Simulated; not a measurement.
# FeCo/KZnF3/FeCo: the effect of an inserted layer, part 5 of 11

Aim: how does a layer inserted at one face change the conductance of FeCo/KZnF3/FeCo? Both electrodes are FeCo B2(001) sqrt2 x sqrt2; the barrier is KZnF3 perovskite(001) (ZnF2 and ZnF2 faces). In the first transport cell, after relaxation, the nearest pair of electrode and barrier is Co–F at 2.12 Å, along the normal, at the lower face and Co–F at 2.12 Å, along the normal, at the upper one. Added layers are forced onto the same net, whatever their own spacing. A cell of one octahedron a layer forbids their tilts. All share a net of side 4.068 Å, which strains the lower electrode by +1.3 % and the barrier by -1.3 %, against typed lattice constants near PBE's. The first steps treat the bulk electrodes alone.

PBE DFT, plane waves, PAW files (the session's first sound run).

So far. Step 4 (Transmission over a wide range of energy, inserted …): At the Fermi level the transmission is 8.5e-4 (up) and 1.8e-6 (down), as a zone mean for one spin on this coarse mesh. At the Fermi level the layers of this cell's barrier hold from 0.0013 to 0.057 states an eV and atom. In the worse lead the potential repeats within 23 meV, which the program lets pass. Step 5 (Conductance, inserted clean, atomic planes in the …): G = 2.0e11 S/m² (1/G = 5.00 Ω µm²).

The structure was built from a prototype and need not be the compound's stable phase.

### Step 6. Conductance with antiparallel moments, 73 atoms, alignment antiparallel

Level of this step: PBE DFT, plane waves, PAW files; ballistic transmission by layer matching between semi-infinite leads.

The upper electrode's moments are reversed. Majority states of one side then meet minority states of the other.

Contents of input.yaml:

```yaml
crystal:
  lattice:
    - [4.068, 0.0, 0.0]
    - [0.0, 4.068, 0.0]
    - [0.0, 0.0, 65.1715739396]
  atoms:
    - { symbol: Co, position: [0.5, 0.0, 0.1074087915], spin: 1.7 }
    - { symbol: Co, position: [0.0, 0.5, 0.1074087915], spin: 1.7 }
    - { symbol: Fe, position: [0.0, 0.0, 0.1289340041], spin: 2.4 }
    - { symbol: Fe, position: [0.5, 0.5, 0.1289340041], spin: 2.4 }
    - { symbol: Co, position: [0.5, 0.0, 0.1504592167], spin: 1.7 }
    - { symbol: Co, position: [0.0, 0.5, 0.1504592167], spin: 1.7 }
    - { symbol: Fe, position: [0.0, 0.0, 0.1719844292], spin: 2.4 }
    - { symbol: Fe, position: [0.5, 0.5, 0.1719844292], spin: 2.4 }
    - { symbol: Co, position: [0.5, 0.0, 0.1935096418], spin: 1.7 }
    - { symbol: Co, position: [0.0, 0.5, 0.1935096418], spin: 1.7 }
    - { symbol: Fe, position: [0.0, 0.0, 0.2150348543], spin: 2.4 }
    - { symbol: Fe, position: [0.5, 0.5, 0.2150348543], spin: 2.4 }
    - { symbol: Co, position: [0.5, 0.0, 0.2365600669], spin: 1.7 }
    - { symbol: Co, position: [0.0, 0.5, 0.2365600669], spin: 1.7 }
    - { symbol: Fe, position: [0.0, 0.0, 0.2580852794], spin: 2.4 }
    - { symbol: Fe, position: [0.5, 0.5, 0.2580852794], spin: 2.4 }
    - { symbol: Co, position: [0.5, 0.0, 0.279610492], spin: 1.7 }
    - { symbol: Co, position: [0.0, 0.5, 0.279610492], spin: 1.7 }
    - { symbol: Fe, position: [0.0, 0.0, 0.3011357045], spin: 2.4 }
    - { symbol: Fe, position: [0.5, 0.5, 0.3011357045], spin: 2.4 }
    - { symbol: Co, position: [0.5, 0.0, 0.3226609171], spin: 1.7 }
    - { symbol: Co, position: [0.0, 0.5, 0.3226609171], spin: 1.7 }
    - { symbol: Fe, position: [0.0, 0.0, 0.3441861296], spin: 2.4 }
    - { symbol: Fe, position: [0.5, 0.5, 0.3441861296], spin: 2.4 }
    - { symbol: Co, position: [0.5, 0.0, 0.3657113422], spin: 1.7 }
    - { symbol: Co, position: [0.0, 0.5, 0.3657113422], spin: 1.7 }
    - { symbol: Fe, position: [0.0, 0.0, 0.3872365547], spin: 2.4 }
    - { symbol: Fe, position: [0.5, 0.5, 0.3872365547], spin: 2.4 }
    - { symbol: Co, position: [0.5, 0.0, 0.406413708], spin: 1.7 }
    - { symbol: Co, position: [0.0, 0.5, 0.406413708], spin: 1.7 }
    - { symbol: F, position: [0.5, 0.0, 0.4389838668] }
    - { symbol: F, position: [0.0, 0.5, 0.4389838668] }
    - { symbol: Zn, position: [0.5, 0.5, 0.4346136781] }
    - { symbol: F, position: [0.5, 0.5, 0.4679073628] }
    - { symbol: K, position: [0.0, 0.0, 0.4691787141] }
    - { symbol: F, position: [0.5, 0.0, 0.5000000006] }
    - { symbol: F, position: [0.0, 0.5, 0.5000000006] }
    - { symbol: Zn, position: [0.5, 0.5, 0.5000000016] }
    - { symbol: F, position: [0.5, 0.5, 0.5320926302] }
    - { symbol: K, position: [0.0, 0.0, 0.5308212756] }
    - { symbol: F, position: [0.5, 0.0, 0.5610161351] }
    - { symbol: F, position: [0.0, 0.5, 0.5610161351] }
    - { symbol: Zn, position: [0.5, 0.5, 0.5653863411] }
    - { symbol: Co, position: [0.5, 0.0, 0.5935862991], spin: -1.7 }
    - { symbol: Co, position: [0.0, 0.5, 0.5935862991], spin: -1.7 }
    - { symbol: Fe, position: [0.0, 0.0, 0.6127634453], spin: -2.4 }
    - { symbol: Fe, position: [0.5, 0.5, 0.6127634453], spin: -2.4 }
    - { symbol: Co, position: [0.5, 0.0, 0.6342886578], spin: -1.7 }
    - { symbol: Co, position: [0.0, 0.5, 0.6342886578], spin: -1.7 }
    - { symbol: Fe, position: [0.0, 0.0, 0.6558138704], spin: -2.4 }
    - { symbol: Fe, position: [0.5, 0.5, 0.6558138704], spin: -2.4 }
    - { symbol: Co, position: [0.5, 0.0, 0.6773390829], spin: -1.7 }
    - { symbol: Co, position: [0.0, 0.5, 0.6773390829], spin: -1.7 }
    - { symbol: Fe, position: [0.0, 0.0, 0.6988642955], spin: -2.4 }
    - { symbol: Fe, position: [0.5, 0.5, 0.6988642955], spin: -2.4 }
    - { symbol: Co, position: [0.5, 0.0, 0.720389508], spin: -1.7 }
    - { symbol: Co, position: [0.0, 0.5, 0.720389508], spin: -1.7 }
    - { symbol: Fe, position: [0.0, 0.0, 0.7419147206], spin: -2.4 }
    - { symbol: Fe, position: [0.5, 0.5, 0.7419147206], spin: -2.4 }
    - { symbol: Co, position: [0.5, 0.0, 0.7634399331], spin: -1.7 }
    - { symbol: Co, position: [0.0, 0.5, 0.7634399331], spin: -1.7 }
    - { symbol: Fe, position: [0.0, 0.0, 0.7849651457], spin: -2.4 }
    - { symbol: Fe, position: [0.5, 0.5, 0.7849651457], spin: -2.4 }
    - { symbol: Co, position: [0.5, 0.0, 0.8064903582], spin: -1.7 }
    - { symbol: Co, position: [0.0, 0.5, 0.8064903582], spin: -1.7 }
    - { symbol: Fe, position: [0.0, 0.0, 0.8280155708], spin: -2.4 }
    - { symbol: Fe, position: [0.5, 0.5, 0.8280155708], spin: -2.4 }
    - { symbol: Co, position: [0.5, 0.0, 0.8495407833], spin: -1.7 }
    - { symbol: Co, position: [0.0, 0.5, 0.8495407833], spin: -1.7 }
    - { symbol: Fe, position: [0.0, 0.0, 0.8710659959], spin: -2.4 }
    - { symbol: Fe, position: [0.5, 0.5, 0.8710659959], spin: -2.4 }
    - { symbol: Co, position: [0.5, 0.0, 0.8925912085], spin: -1.7 }
    - { symbol: Co, position: [0.0, 0.5, 0.8925912085], spin: -1.7 }
magnetization:
  spin_polarized: true
kpoints:
  mp_grid: { grid: [8, 8, 1] }
scf:
  occupations: { method: fermi_dirac, width: 0.1 }
  max_iter: 150
hamiltonian:
  xc: pbe
output:
  transmission:
    kmesh: [18, 18]
    e_range: [-0.26, 0.27]
    de: 0.0375
    leads: [[12, 16], [57, 61]]
```

Run with:

```sh
$ dft run input.yaml --threads 8 --pin off --max-ram 40960MiB --backend cuda --events-out ev --progress --plain --runs-dir out
```

Numbers of over 12 decimals in the logs are rounded to 6 here.

The program printed:

```text
[...]
Crystal: 73 atoms, lattice volume = 1078.500 Å³
Basis set: ecut = 420 eV, 21145 PW (Γ)
Bands: 735, of which v1, the nominal top of the filled ones, is band 551 counted from 1 (550 counted from 0)
Symmetry: 8 space group operations
[...]
k-points: 15 of 64
[...]
Starting moments: Σ|m| = 121.6 μB on 60 of 73 sites
Starting magnetic order: antiferromagnet; an inversion exchanges its spin sublattices: spin-degenerate at every k-point
[...]
SCF iter   1: F=—  HF=-308985.632807 eV  |F-HF|=—  |Δ(HF+E_count)|=         —  Δρ=7.46e-2 (↑7.46e-2 ↓7.46e-2)  dr2=1.30e2  dr2_m=3.42e1  M=-0.000 μB ∫|m|=139.229 μB  β_m=0.30  ethr=3.10e-3  ⟨swp⟩=6.3  Hψ=89806  notcnv=0  defer=1649
[...]
SCF iter   5: F=—  HF=-308994.814055 eV  |F-HF|=—  |Δ(HF+E_count)|=    1.56e0  Δρ=4.16e-3 (↑4.16e-3 ↓4.15e-3)  dr2=4.46e-1  dr2_m=5.58e-2  M=0.000 μB ∫|m|=141.350 μB  β_m=0.49  ethr=1.22e-4  ⟨swp⟩=2.1  Hψ=39692  notcnv=0  defer=2748
[...]
SCF 1 converged in 16 iterations: F = -308995.013646 eV  dr2 = 2.10e-8
[...]
SCF converged after 16 iterations
[...]
--- Transmission ---
  basis      : 145 plane waves across, 53 finite elements along
  points     : 55, standing for a mesh of 18 x 18
  on the GPU : 54 up, 55 down of these points; the CPU solved the others: they were too small for the GPU, or it had no memory for them, could not solve them or had refused or failed an earlier call
[...]
filled         : 48.8 meV under the level at which it is neutral
    channels       : 2.194444e0 up, 1.682099e0 down
[...]
slowest decay  : 0.0182 /Å at (0.3889, 0.0556)
[...]
filled         : 48.8 meV under the level at which it is neutral
    channels       : 1.682099e0 up, 2.194444e0 down
[...]
slowest decay  : 0.0182 /Å at (0.3889, 0.0556)
  junction   : crystal 0 to crystal 1, 16.12 to 49.06 Å
    transmission   : 2.336401e-5 up, 2.336394e-5 down
[...]
resistance     : 8.8122e1 Ω µm² beyond half of each lead's own
```

Run time: 2.5 min. Hardware: 1 × NVIDIA GB200 with 8 threads of Arm Neoverse V2, shared host; peak memory 3.5 GiB.

The column dr2 measures how far the density is from self-consistency, as an energy; F and HF (Harris–Foulkes) agree once it is small.

This step gave:

| Property | Result |
| --- | --- |
| transmission at the Fermi level, spin up | 2.34e-5 |
| transmission at the Fermi level, spin down | 2.34e-5 |
| junction conductance | 1.13e10 S/m² |
| error estimates by source, in the log's order | 0.5, 17.4, 68.2, 48.7, 48.8 % |
| resistance-area product beyond the leads | 88.12 Ω um² |

Each spin. The transmission, zone mean by energy, zero at the Fermi level:

| energy (eV) | transmission, up | transmission, down |
| --- | --- | --- |
| -0.260 | 2.7e-6 | 2.7e-6 |
| -0.223 | 2.5e-6 | 2.5e-6 |
| -0.185 | 5.1e-6 | 5.1e-6 |
| -0.147 | 5.1e-6 | 5.1e-6 |
| -0.110 | 8.3e-6 | 8.3e-6 |
| -0.072 | 1.2e-5 | 1.2e-5 |
| -0.035 | 1.7e-5 | 1.7e-5 |
| 0.003 | 2.3e-5 | 2.3e-5 |
| 0.040 | 3.1e-5 | 3.1e-5 |
| 0.077 | 4.4e-5 | 4.4e-5 |
| 0.115 | 5.5e-5 | 5.5e-5 |
| 0.152 | 6.6e-5 | 6.6e-5 |
| 0.190 | 8.6e-5 | 8.6e-5 |
| 0.228 | 1.3e-4 | 1.3e-4 |
| 0.265 | 1.4e-4 | 1.4e-4 |

Each spin. Open channels, zone mean against energy, zero at the Fermi level:

| energy (eV) | lower lead, up | upper lead, up | lower lead, down | upper lead, down |
| --- | --- | --- | --- | --- |
| -0.260 | 2.00 | 0.701 | 0.701 | 2.00 |
| -0.223 | 2.05 | 0.775 | 0.775 | 2.05 |
| -0.185 | 2.06 | 0.836 | 0.836 | 2.06 |
| -0.147 | 2.11 | 0.929 | 0.929 | 2.11 |
| -0.110 | 2.08 | 1.09 | 1.09 | 2.08 |
| -0.072 | 2.16 | 1.23 | 1.23 | 2.16 |
| -0.035 | 2.22 | 1.46 | 1.46 | 2.22 |
| 0.003 | 2.19 | 1.68 | 1.68 | 2.19 |
| 0.040 | 2.27 | 1.94 | 1.94 | 2.27 |
| 0.077 | 2.23 | 2.27 | 2.27 | 2.23 |
| 0.115 | 2.31 | 2.58 | 2.58 | 2.31 |
| 0.152 | 2.34 | 2.98 | 2.98 | 2.34 |
| 0.190 | 2.32 | 3.65 | 3.65 | 2.32 |
| 0.228 | 2.38 | 4.00 | 4.00 | 2.38 |
| 0.265 | 2.40 | 4.03 | 4.03 | 2.40 |

Transmission over k1 and k2. At 0.0025 eV from the Fermi level, spin up; zeros and values more than six decades under the largest are shown at that floor.

log10 of the mean of each cell; the least values stand at a floor. Values, 12 rows by 16 columns:
```
-5.6 -5.9 -6.7 -7.5 -7.9 -8.5 -8.8 -9.2 -9.3 -9.2 -8.8 -8.4 -7.8 -7.5 -6.6 -5.8
-7.1 -6.9 -7.4 -7.7 -8.1 -8.7 -9.0 -9.3 -9.3 -9.3 -9.0 -8.7 -8.0 -7.7 -7.4 -6.8
-8.4 -7.8 -7.7 -8.8 -9.3 -7.1 -7.1 -6.2 -7.1 -6.2 -7.1 -7.2 -9.2 -8.7 -7.6 -7.9
-9.2 -8.5 -8.4 -9.3 -6.9 -6.4 -4.5 -4.5 -5.4 -4.4 -4.6 -6.4 -7.0 -9.3 -8.4 -8.6
-9.3 -9.0 -8.9 -9.3 -6.3 -4.4 -3.6 -3.4 -4.0 -3.4 -3.6 -4.5 -6.4 -9.3 -8.9 -9.1
-9.3 -9.2 -9.3 -9.3 -6.4 -4.9 -4.1 -3.6 -4.1 -3.6 -4.1 -5.0 -6.5 -9.3 -9.3 -9.1
-9.3 -9.1 -9.3 -9.3 -6.1 -4.4 -3.6 -3.4 -3.8 -3.4 -3.6 -4.5 -6.2 -9.3 -9.2 -9.1
-9.3 -8.9 -8.6 -9.3 -6.8 -4.9 -3.9 -3.9 -4.8 -3.9 -4.0 -4.9 -6.9 -9.3 -8.6 -9.0
-8.5 -8.0 -7.9 -9.1 -9.3 -6.8 -6.8 -5.9 -6.8 -5.9 -6.8 -6.9 -9.3 -9.0 -7.8 -8.0
-7.6 -7.5 -7.6 -8.0 -8.9 -9.3 -9.3 -9.3 -9.3 -9.3 -9.3 -9.3 -8.8 -7.9 -7.5 -7.4
-5.8 -6.1 -6.9 -7.5 -7.7 -8.4 -8.7 -9.3 -9.3 -9.2 -8.7 -8.3 -7.7 -7.5 -6.8 -6.0
-5.8 -5.5 -6.8 -7.6 -8.3 -9.0 -9.3 -9.3 -9.3 -9.3 -9.3 -8.9 -8.2 -7.5 -6.8 -5.5
```
Columns: k1 (b1) from -0.5 to 0.444; rows upwards: k2 (b2) from -0.5 to 0.444.

Transmission over k1 and k2. At 0.0025 eV from the Fermi level, spin dn; zeros and values more than six decades under the largest are shown at that floor.

log10 of the mean of each cell; the least values stand at a floor. Values, 12 rows by 16 columns:
```
-5.6 -5.9 -6.7 -7.5 -7.9 -8.5 -8.8 -9.2 -9.3 -9.2 -8.8 -8.4 -7.8 -7.5 -6.6 -5.8
-7.1 -6.9 -7.4 -7.7 -8.1 -8.7 -9.0 -9.3 -9.3 -9.3 -9.0 -8.7 -8.0 -7.7 -7.4 -6.8
-8.4 -7.8 -7.7 -8.8 -9.3 -7.1 -7.1 -6.2 -7.1 -6.2 -7.1 -7.2 -9.2 -8.7 -7.6 -7.9
-9.2 -8.5 -8.4 -9.3 -6.9 -6.4 -4.5 -4.5 -5.4 -4.4 -4.6 -6.4 -7.0 -9.3 -8.4 -8.6
-9.3 -9.0 -8.9 -9.3 -6.3 -4.4 -3.6 -3.4 -4.0 -3.4 -3.6 -4.5 -6.4 -9.3 -8.9 -9.1
-9.3 -9.2 -9.3 -9.3 -6.4 -4.9 -4.1 -3.6 -4.1 -3.6 -4.1 -5.0 -6.5 -9.3 -9.3 -9.1
-9.3 -9.1 -9.3 -9.3 -6.1 -4.4 -3.6 -3.4 -3.8 -3.4 -3.6 -4.5 -6.2 -9.3 -9.2 -9.1
-9.3 -8.9 -8.6 -9.3 -6.8 -4.9 -3.9 -3.9 -4.8 -3.9 -4.0 -4.9 -6.9 -9.3 -8.6 -9.0
-8.5 -8.0 -7.9 -9.1 -9.3 -6.8 -6.8 -5.9 -6.8 -5.9 -6.8 -6.9 -9.3 -9.0 -7.8 -8.0
-7.6 -7.5 -7.6 -8.0 -8.9 -9.3 -9.3 -9.3 -9.3 -9.3 -9.3 -9.3 -8.8 -7.9 -7.5 -7.4
-5.8 -6.1 -6.9 -7.5 -7.7 -8.4 -8.7 -9.3 -9.3 -9.2 -8.7 -8.3 -7.7 -7.5 -6.8 -6.0
-5.8 -5.5 -6.8 -7.6 -8.3 -9.0 -9.3 -9.3 -9.3 -9.3 -9.3 -8.9 -8.2 -7.5 -6.8 -5.5
```
Columns: k1 (b1) from -0.5 to 0.444; rows upwards: k2 (b2) from -0.5 to 0.444.

G = 1.1e10 S/m² (1/G = 88.1 Ω µm²), 0.057 times the parallel value. The largest error estimate is 68 %, from the mesh across the current. In the worse lead the potential repeats within 23 meV, which the program lets pass, though it still puts 49 % of error on the junction's conductance through them. The magnetoresistance is (2.0e11 − 1.1e10) / 1.1e10 = 1700 %, on conductances with error estimates of 632 and 68 %. Julliere's model, TMR = 2P² / (1 − P²) for like electrodes, would need P = √(TMR / (2 + TMR)) = 0.94.

(Part 5 of 11 ends here.)

[Logs are printed without paths, hosts, clocks, repeated set-up lines and the standing remarks that a program may print on its own settings, such as how far it seeks lower states.]

[Hosts, paths, dates, database ids (printed as entryN), source tags and the programs' standing remarks are cut or masked in the printed files.]
